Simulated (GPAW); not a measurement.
# 1T-SnSe2 monolayer: dipole along the normal against field, fitted and tested on a withheld row

System: 1T-SnSe2 monolayer, 2 Se and 1 Sn in the cell. Cell as run: a = 3.864, b = 3.864, c = 17.188 Å, angles 90.0, 90.0, 120.0°, 3 atoms. From the study “Screening of a field by 1T-SnSe2 monolayer”.

Method: GPAW, PAW setups; layer in a repeated cell with vacuum, relaxation of atoms and in-plane cell; induced dipole against applied field (GPAW 26.7.0). Settings shared by all rows: cutoff 400 eV. The levels nearest the Fermi level on the mesh lie 0.856 eV apart, so the slab is gapped there: the smearing puts the Fermi level inside the gap, and from either face the ionisation energy is the work function plus 0.44 eV. Both are Kohn-Sham levels on the mesh, and semilocal gaps are too small, so the affinity tends to come out too large and the ionisation energy too small. The layer's cell and atoms come from the relaxation; spin-orbit coupling and temperature are left out.

The table, with one value held back:

| field (V/Å) | dipole along the normal (e·Å) |
| --- | --- |
| -0.2 | -0.0756 |
| -0.1 | -0.0378 |
| -0.05 | -0.0189 |
| 0 | 0.0001 |
| 0.05 | ? |
| 0.1 | 0.0378 |
| 0.2 | 0.0756 |
| 0.3 | 0.1134 |

Q: Fit the rows given and predict the dipole along the normal at field = 0.05 V/Å.

**Law.** In a weak field the induced dipole is proportional to the field, so the points should lie on a straight line whose intercept is the permanent dipole. In symbols, p = c0 + c1 F, with dipole along the normal in e·Å.

**Fit.** Least squares on 7 rows: the means are 0.0357143 for F and 0.0135143 for the value; the sums about the means are Sxx = 0.183571 and Sxy = 0.0693864. So c1 = Sxy/Sxx = 0.377981 and c0 = 0.0135143 − c1 × 0.0357143 = 1.4981e-5.

| field (V/Å) | computed | fit | computed − fit |
| --- | --- | --- | --- |
| -0.2 | -0.0756 | -0.07558 | -0.00002 |
| -0.1 | -0.0378 | -0.03778 | -0.00002 |
| -0.05 | -0.0189 | -0.01888 | -0.00002 |
| 0 | 0.0001 | 0.00001 | 0.00009 |
| 0.1 | 0.0378 | 0.03781 | -0.00001 |
| 0.2 | 0.0756 | 0.07561 | -0.00001 |
| 0.3 | 0.1134 | 0.11341 | -0.00001 |

The slope, 0.378 e Å²/V, is the response of the cell; times 14.40 eV Å it is a polarisability volume α of 5.44 Å³. Over the cell's area of 12.93 Å², 4πα/A = 5.29 Å, which in a slab model is d (1 − 1/ε).

**Prediction.** At field = 0.05 V/Å the law predicts 0.01891 e·Å. The computed value is 0.0189 e·Å, within one unit of its last digit of the prediction. The row lies between fitted rows, so this is an interpolation. The miss is of the size of the rounding of the printed values.

Wall times in the study that this comes from, which may hold more runs than are used here (GPAW, whole script, PBE, SnSe2, 3 atoms, k-mesh 9×9, cutoff 400 eV): 8 runs, 18 to 59 s each, on 1 thread of Arm Neoverse V2, shared host.

[Hosts, paths, dates, database ids (printed as entryN), source tags and the programs' standing remarks are cut or masked in the printed files.]
